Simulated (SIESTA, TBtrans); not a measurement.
## Transport through 21 atomic layers of GaAs(001), As-terminated, between Ag(100) leads (relaxed at zero bias, lead layers held)

A study of how the conductance of 21 atomic layers of GaAs(001), As-terminated, between Ag(100) leads (relaxed at zero bias, lead layers held) changes with the level of theory. The current runs along the third cell vector; the first and last atoms are layers of the leads.

Method: PBE, numerical atomic orbitals (DZP), PseudoDojo norm-conserving files converted to PSML; other levels are named step by step, in the first sound run; inputs show where later runs differ, in SIESTA 5.4.2 and TBtrans 5.4.2.

### Step 1. Set-up

The cell holds 47 atoms: 26 Ag, 11 As and 10 Ga. Cell: a = 4.150 Å, b = 4.150 Å, c = 56.632 Å, α = 90.0°, β = 90.0°, γ = 90.0°. Regions: left electrode layer, 8 atoms (8 Ag); scattering region, 31 atoms (10 Ag, 11 As and 10 Ga); right electrode layer, 8 atoms (8 Ag). The structure's axis is c.

### Step 2. Relaxation with the leads held

Contact distances set the coupling to the leads, so they are relaxed before any transport step; the lead layers are held so that they stay copies of the electrode cell.

File RELAX.fdf:

```
SystemLabel RELAX
NumberOfAtoms 47
NumberOfSpecies 3
%block ChemicalSpeciesLabel
  1 47 Ag
  2 33 As
  3 31 Ga
%endblock ChemicalSpeciesLabel
LatticeConstant 1.0 Ang
%block LatticeVectors
  4.150000 0.000000 0.000000
  0.000000 4.150000 0.000000
  0.000000 0.000000 56.631819
%endblock LatticeVectors
AtomicCoordinatesFormat Ang
%block AtomicCoordinatesAndAtomicSpecies
  0.000000 0.000000 1.037500 1
  2.075000 2.075000 1.037500 1
  2.075000 0.000000 3.112500 1
  0.000000 2.075000 3.112500 1
  0.000000 0.000000 5.187500 1
  2.075000 2.075000 5.187500 1
  2.075000 0.000000 7.262500 1
  0.000000 2.075000 7.262500 1
  0.000000 0.000000 9.337500 1
  2.075000 2.075000 9.337500 1
  2.075000 0.000000 11.412500 1
  0.000000 2.075000 11.412500 1
  0.000000 0.000000 13.171129 2
  2.075000 0.000000 14.581857 3
  2.075000 2.075000 15.992585 2
  0.000000 2.075000 17.403313 3
  0.000000 0.000000 18.814041 2
  2.075000 0.000000 20.224769 3
  2.075000 2.075000 21.635497 2
  0.000000 2.075000 23.046225 3
  0.000000 0.000000 24.456953 2
  2.075000 0.000000 25.867682 3
  2.075000 2.075000 27.278410 2
  0.000000 2.075000 28.689138 3
  0.000000 0.000000 30.099866 2
  2.075000 0.000000 31.510594 3
  2.075000 2.075000 32.921322 2
  0.000000 2.075000 34.332050 3
  0.000000 0.000000 35.742778 2
  2.075000 0.000000 37.153506 3
  2.075000 2.075000 38.564234 2
  0.000000 2.075000 39.974962 3
  0.000000 0.000000 41.385690 2
  2.075000 0.000000 43.144319 1
  0.000000 2.075000 43.144319 1
  0.000000 0.000000 45.219319 1
  2.075000 2.075000 45.219319 1
  2.075000 0.000000 47.294319 1
  0.000000 2.075000 47.294319 1
  0.000000 0.000000 49.369319 1
  2.075000 2.075000 49.369319 1
  2.075000 0.000000 51.444319 1
  0.000000 2.075000 51.444319 1
  0.000000 0.000000 53.519319 1
  2.075000 2.075000 53.519319 1
  2.075000 0.000000 55.594319 1
  0.000000 2.075000 55.594319 1
%endblock AtomicCoordinatesAndAtomicSpecies
XC.Functional GGA
XC.Authors PBE
PAO.BasisSize DZP
PAO.EnergyShift 0.01 Ry
PAO.SplitNorm 0.15
Mesh.Cutoff 200 Ry
ElectronicTemperature 1200 K
Spin non-polarized
MaxSCFIterations 100
SCF.MustConverge false
SCF.DM.Tolerance 0.001
SCF.H.Tolerance 0.01 eV
SCF.Mixer.Method Pulay
SCF.Mixer.Weight 0.1
SCF.Mixer.History 8
WriteMullikenPop 1
%block kgrid.MonkhorstPack
  3 0 0 0.0
  0 3 0 0.0
  0 0 1 0.0
%endblock kgrid.MonkhorstPack
MD.TypeOfRun Broyden
MD.Steps 14
MD.MaxForceTol 0.1 eV/Ang
MD.MaxDispl 0.15 Ang
Geometry.Must.Converge false
WriteForces true
WriteMDXmol true
%block Geometry.Constraints
  atom [1 -- 8]
  atom [40 -- 47]
%endblock Geometry.Constraints
```

On the command line:

```sh
$ OMP_NUM_THREADS=1 mpirun -n 4 siesta RELAX.fdf > relax.out
```

Output:

```text
[set-up: chosen lines alone; mixer, timer, moment and ruler lines and repeats of a warning are left out throughout]
                           *  WELCOME TO SIESTA  *
reinit: Reading from file RELAX.fdf
reinit: System Label: RELAX
Semicore shell(s) with  8 electrons included in the valence for Ag
Semicore shell(s) with 10 electrons included in the valence for As
Semicore shell(s) with 10 electrons included in the valence for Ga
%block PAO.Basis                 # Define Basis set
# WARNING: This information might be incomplete!
Ag                    5                    # Species label, number of l-shells
 n=4   0   1                         # n, l, Nzeta
   2.481
   1.000
 n=5   0   2                         # n, l, Nzeta
   6.899      5.057
   1.000      1.000
 n=4   1   1                         # n, l, Nzeta
   2.799
   1.000
 n=5   1   1                         # n, l, Nzeta
   6.899
   1.000
 n=4   2   2                         # n, l, Nzeta
   4.369      2.859
   1.000      1.000
As                    4                    # Species label, number of l-shells
 n=4   0   2                         # n, l, Nzeta
   4.878      3.442
   1.000      1.000
 n=4   1   2                         # n, l, Nzeta
   6.330      4.543
   1.000      1.000
 n=3   2   1                         # n, l, Nzeta
   2.547
   1.000
 n=4   2   1                         # n, l, Nzeta
   6.330
   1.000
Ga                    4                    # Species label, number of l-shells
 n=4   0   2                         # n, l, Nzeta
   5.761      4.135
   1.000      1.000
 n=4   1   2                         # n, l, Nzeta
   7.969      5.866
   1.000      1.000
 n=3   2   1                         # n, l, Nzeta
   3.094
   1.000
 n=4   2   1                         # n, l, Nzeta
   7.969
   1.000
%endblock PAO.Basis
siesta: System type = bulk
initatomlists: Number of atoms, orbitals, and projectors:     47   872   846
redata: Spin configuration                          = none
redata: Mesh Cutoff                                 =   200.0000 Ry
redata: Max. number of SCF Iter                     =      100
Total number of electrons:   789.000000
siesta: k-grid: Number of k-points = 5
  [ 1 -- 8 ]
  [ 40 -- 47 ]
                        Begin Broyden opt. move =      0
Attempting to read DM from file... Failed...
InitMesh: MESH = 36 x 36 x 486 = 629856
InitMesh: Mesh cutoff (required, used) =   200.000   203.542 Ry
[...]
iscf     Eharris(eV)        E_KS(eV)     FreeEng(eV)     dDmax    Ef(eV) dHmax(eV)
   scf:    1  -145626.324417  -156674.673310  -156676.110627  1.350011 -1.439153563.104533
   scf:    2  6710287.833132  2060703.993593  2060703.661574140.919096-10.188132**********
   scf:    3   -88101.540781  -159141.675361  -159142.644038141.368042 -1.892013446.076645
   scf:    4  -162104.975472  -162097.542649  -162098.143180  0.619503 -2.659142 37.126051
   scf:    5  -162159.252224  -162143.893481  -162144.504529  0.191669 -2.606611 24.576890
   scf:    6  -162121.729028  -162153.269242  -162153.817857  0.282374 -2.677437 36.227311
   scf:    7  -162171.687749  -162173.227785  -162173.779400  0.038154 -2.682693 16.865545
   scf:    8  -162181.903630  -162180.295415  -162180.824353  0.191856 -2.734387 10.819312
   scf:    9  -162181.545584  -162181.219011  -162181.740771  0.038188 -2.768648  9.261040
   scf:   10  -162181.939200  -162181.739380  -162182.262737  0.015644 -2.797732  8.356990
   scf:   11  -162182.685438  -162182.435491  -162182.970059  0.018307 -2.880374  5.115450
   scf:   12  -162181.778031  -162182.685578  -162183.233872  0.030348 -2.984835  3.441417
[... 57 or more further cycles, with the geometry moves between them ...]
   scf:    2   371193.396874    15311.782535    15311.257366 38.281020 -2.065865**********
   scf:    3  -166598.914122  -162112.619796  -162113.032295 38.207364 -2.942177 64.741807
   scf:    4  -162090.338550  -162144.099193  -162144.546257  0.055971 -2.907400 47.044589
   scf:    5  -162180.600269  -162182.584920  -162183.103337  0.048207 -2.970911  6.059481
   scf:    6  -162182.993083  -162183.012887  -162183.540601  0.009337 -2.967181  2.385638
   scf:    7  -162183.081316  -162183.058124  -162183.587510  0.002250 -2.967303  1.661633
   scf:    8  -162183.073601  -162183.098526  -162183.631317  0.002746 -2.969333  0.414511
   scf:    9  -162183.099593  -162183.100394  -162183.633092  0.000553 -2.969890  0.217080
   scf:   10  -162183.101275  -162183.101196  -162183.633744  0.000405 -2.970107  0.068351
   scf:   11  -162183.100756  -162183.101075  -162183.633914  0.000783 -2.970905  0.043405
   scf:   12  -162183.101063  -162183.101085  -162183.633942  0.000124 -2.970971  0.021401
   scf:   13  -162183.101072  -162183.101082  -162183.633963  0.000368 -2.971093  0.006331
SCF Convergence by DM+H criterion
max |DM_out - DM_in|         :     0.0003684770
max |H_out - H_in|      (eV) :     0.0063313607
SCF cycle converged after 13 iterations
[...]
siesta: E_KS(eV) =          -162183.1011
[...]
Max    0.086999    constrained
[...]
outcoor: Relaxed atomic coordinates (Ang):
[...]
siesta: Final energy (eV):
siesta:  Band Struct. =  -22826.118340
siesta:       Kinetic =   77414.852200
siesta:       Hartree =  393582.579687
siesta:         Edftu =       0.000000
siesta:       Eso     =       0.000000
siesta:    Ext. field =       0.000000
siesta:         Exch. =  -27637.361168
siesta:         Corr. =   -1557.759972
siesta:     Bulk bias =       0.000000
siesta:   Exch.-corr. =  -29195.121140
siesta:  Ion-electron = -865217.407054
siesta:       Ion-ion =  261231.995224
siesta:       Ekinion =       0.000000
siesta: D3 dispersion =       0.000000
siesta:         Total = -162183.101082
siesta:         Fermi =      -2.971093
[...]
WARNING: BASIS_ENTHALPY and BASIS_HARRIS_ENTHALPY files are deprecated. They will be removed in future releases.
[...]
Job completed
Job completed
```

Run time: 6.6 min. Hardware: 4 MPI ranks of Arm Neoverse V2, shared host; peak memory 1.3 GiB.

Relaxation path:

```csv
step,energy less that of the first step (eV)
1,0.0000
2,-0.0225
3,-0.1226
4,-0.1389
```

The atoms that moved most (Å):

```csv
atom,dx,dy,dz,length
Ag11,0.000,0.000,-0.151,0.151
Ag35,0.000,0.000,0.149,0.149
Ag34,0.000,0.000,-0.090,0.090
Ag12,0.000,0.000,0.090,0.090
Ga14,0.000,0.000,0.057,0.057
Ga32,0.000,0.000,-0.055,0.055
As15,0.000,0.000,0.036,0.036
As31,0.000,0.000,-0.034,0.034
```

Numbers from this step:

| Property | Result |
| --- | --- |
| free energy | -162183.6340 eV |
| Fermi energy | -2.971 eV |
| orbitals | 872 |
| largest force component on a free atom | 0.08700 eV/Å |
| geometry steps | 5 |

The path lists 4 of the run's 5 geometries; the energy of the last one is missing from the table. From the first geometry to the last the energy changes by -0.157 eV.

### Step 3. The electrode

This step: PBE, numerical atomic orbitals (DZP), PseudoDojo norm-conserving files converted to PSML; periodic bulk run (SIESTA 5.4.2).

System of this step: principal layer of the lead. The cell holds 8 atoms: 8 Ag. Its edges and angles: a = 4.150 Å, b = 4.150 Å, c = 8.300 Å, α = 90.0°, β = 90.0°, γ = 90.0°. The structure's axis is c.

First the electrode alone: a periodic run of one principal layer, saved for the self-energies. Its Fermi level is the reference for all that follows.

File ELEC.fdf:

```
SystemLabel ELEC
NumberOfAtoms 8
NumberOfSpecies 3
%block ChemicalSpeciesLabel
  1 47 Ag
  2 33 As
  3 31 Ga
%endblock ChemicalSpeciesLabel
LatticeConstant 1.0 Ang
%block LatticeVectors
  4.150000 0.000000 0.000000
  0.000000 4.150000 0.000000
  0.000000 0.000000 8.300000
%endblock LatticeVectors
AtomicCoordinatesFormat Ang
%block AtomicCoordinatesAndAtomicSpecies
  0.000000 0.000000 1.037500 1
  2.075000 2.075000 1.037500 1
  2.075000 0.000000 3.112500 1
  0.000000 2.075000 3.112500 1
  0.000000 0.000000 5.187500 1
  2.075000 2.075000 5.187500 1
  2.075000 0.000000 7.262500 1
  0.000000 2.075000 7.262500 1
%endblock AtomicCoordinatesAndAtomicSpecies
XC.Functional GGA
XC.Authors PBE
PAO.BasisSize DZP
PAO.EnergyShift 0.01 Ry
PAO.SplitNorm 0.15
Mesh.Cutoff 300 Ry
ElectronicTemperature 300 K
Spin non-polarized
MaxSCFIterations 200
SCF.MustConverge true
SCF.DM.Tolerance 0.0001
SCF.H.Tolerance 0.001 eV
SCF.Mixer.Method Pulay
SCF.Mixer.Weight 0.05
SCF.Mixer.History 10
WriteMullikenPop 1
%block kgrid.MonkhorstPack
  6 0 0 0.0
  0 6 0 0.0
  0 0 12 0.0
%endblock kgrid.MonkhorstPack
Diag.ParallelOverK true
TS.HS.Save true
TS.DE.Save true
```

On the command line:

```sh
$ OMP_NUM_THREADS=1 mpirun -n 4 siesta ELEC.fdf > periodic.lead.out
```

Output:

```text
[set-up: chosen lines alone; mixer, timer, moment and ruler lines and repeats of a warning are left out throughout]
                           *  WELCOME TO SIESTA  *
reinit: Reading from file ELEC.fdf
reinit: System Label: ELEC
Semicore shell(s) with  8 electrons included in the valence for Ag
Semicore shell(s) with 10 electrons included in the valence for As
Semicore shell(s) with 10 electrons included in the valence for Ga
%block PAO.Basis                 # Define Basis set
# WARNING: This information might be incomplete!
Ag                    5                    # Species label, number of l-shells
 n=4   0   1                         # n, l, Nzeta
   2.481
   1.000
 n=5   0   2                         # n, l, Nzeta
   6.899      5.057
   1.000      1.000
 n=4   1   1                         # n, l, Nzeta
   2.799
   1.000
 n=5   1   1                         # n, l, Nzeta
   6.899
   1.000
 n=4   2   2                         # n, l, Nzeta
   4.369      2.859
   1.000      1.000
As                    4                    # Species label, number of l-shells
 n=4   0   2                         # n, l, Nzeta
   4.878      3.442
   1.000      1.000
 n=4   1   2                         # n, l, Nzeta
   6.330      4.543
   1.000      1.000
 n=3   2   1                         # n, l, Nzeta
   2.547
   1.000
 n=4   2   1                         # n, l, Nzeta
   6.330
   1.000
Ga                    4                    # Species label, number of l-shells
 n=4   0   2                         # n, l, Nzeta
   5.761      4.135
   1.000      1.000
 n=4   1   2                         # n, l, Nzeta
   7.969      5.866
   1.000      1.000
 n=3   2   1                         # n, l, Nzeta
   3.094
   1.000
 n=4   2   1                         # n, l, Nzeta
   7.969
   1.000
%endblock PAO.Basis
siesta: System type = bulk
initatomlists: Number of atoms, orbitals, and projectors:      8   152   144
redata: Spin configuration                          = none
redata: Mesh Cutoff                                 =   300.0000 Ry
redata: Max. number of SCF Iter                     =      200
Total number of electrons:   152.000000
siesta: k-grid: Number of k-points = 240
Attempting to read DM from file... Failed...
InitMesh: MESH = 48 x 48 x 90 = 207360
InitMesh: Mesh cutoff (required, used) =   300.000   324.961 Ry
[...]
iscf     Eharris(eV)        E_KS(eV)     FreeEng(eV)     dDmax    Ef(eV) dHmax(eV)
   scf:    1   -33626.765966   -33702.367965   -33702.377704  1.337438 -0.231572 13.179161
   scf:    2   -33720.193649   -33711.501987   -33711.512047  0.179377 -0.526206 11.363731
   scf:    3   -33748.043763   -33737.054961   -33737.061455  0.850529 -1.933627  0.555335
   scf:    4   -33736.408120   -33736.864621   -33736.870431  0.087527 -2.103785  1.002022
   scf:    5   -33737.217442   -33737.090571   -33737.097038  0.108393 -2.141066  0.178286
   scf:    6   -33737.091818   -33737.094392   -33737.100808  0.011917 -2.100508  0.074583
   scf:    7   -33737.095800   -33737.095522   -33737.101974  0.007305 -2.106330  0.007786
mix: Pulay -- inversion failed, > SVD [rank/size] 3 / 6
   scf:    8   -33737.095524   -33737.095523   -33737.101975  0.000057 -2.106058  0.007202
   scf:    9   -33737.095532   -33737.095528   -33737.101979  0.000145 -2.106015  0.005878
   scf:   10   -33737.095534   -33737.095531   -33737.101982  0.000119 -2.105980  0.004802
   scf:   11   -33737.095535   -33737.095533   -33737.101983  0.000097 -2.105953  0.003923
   scf:   12   -33737.095536   -33737.095535   -33737.101985  0.000100 -2.105977  0.003268
   scf:   13   -33737.095541   -33737.095539   -33737.101987  0.000335 -2.105829  0.000022
   scf:   14   -33737.095539   -33737.095539   -33737.101987  0.000000 -2.105829  0.000021
SCF Convergence by DM+H criterion
max |DM_out - DM_in|         :     0.0000002941
max |H_out - H_in|      (eV) :     0.0000211428
SCF cycle converged after 14 iterations
[...]
siesta: E_KS(eV) =           -33737.0955
[...]
Max    0.000479    constrained
[...]
siesta: Final energy (eV):
siesta:  Band Struct. =   -4818.943454
siesta:       Kinetic =   11528.622797
siesta:       Hartree =    7948.866836
siesta:         Edftu =       0.000000
siesta:       Eso     =       0.000000
siesta:    Ext. field =       0.000000
siesta:         Exch. =   -4763.548441
siesta:         Corr. =    -275.729129
siesta:     Bulk bias =       0.000000
siesta:   Exch.-corr. =   -5039.277570
siesta:  Ion-electron =  -28027.602796
siesta:       Ion-ion =  -20147.704805
siesta:       Ekinion =       0.000000
siesta: D3 dispersion =       0.000000
siesta:         Total =  -33737.095539
siesta:         Fermi =      -2.105829
[...]
WARNING: BASIS_ENTHALPY and BASIS_HARRIS_ENTHALPY files are deprecated. They will be removed in future releases.
[...]
Mulliken Atomic Populations:
Atom #   charge [q] valence [e]  Species
     1    -0.000000   19.000000  Ag
     2     0.000000   19.000000  Ag
     3    -0.000000   19.000000  Ag
     4     0.000000   19.000000  Ag
     5    -0.000000   19.000000  Ag
     6     0.000000   19.000000  Ag
     7    -0.000000   19.000000  Ag
     8     0.000000   19.000000  Ag
--------------------
 Total    -0.000000
[...]
Job completed
Job completed
```

Wall time 22 s (4 MPI ranks); peak memory 0.88 GiB.

Numbers from this step:

- free energy: -33737.1020 eV
- Fermi energy: -2.106 eV
- orbitals: 152
- largest coupling past the next principal layer: 0 eV

SIESTA lists orbital radii in bohr. The longest on the lead's atoms, 6.90 bohr, is 3.65 Å, so two such orbitals overlap up to 7.30 Å; the nearest atoms of layers two apart are 10.58 Å apart. The projectors of the pseudopotentials let the Hamiltonian reach a little farther than the overlap.

A principal layer may touch only the next one. The stored Hamiltonian has no element past the next layer.

(Part 1 of 3 ends here.)

[Logs are printed without paths, hosts, clocks, repeated set-up lines and the standing remarks that a program may print on its own settings, such as how far it seeks lower states.]

[Hosts, paths, dates, database ids (printed as entryN), source tags and the programs' standing remarks are cut or masked in the printed files.]

[The hand estimate by Mott's formula is printed only where it lies within 25 % of the full integral.]
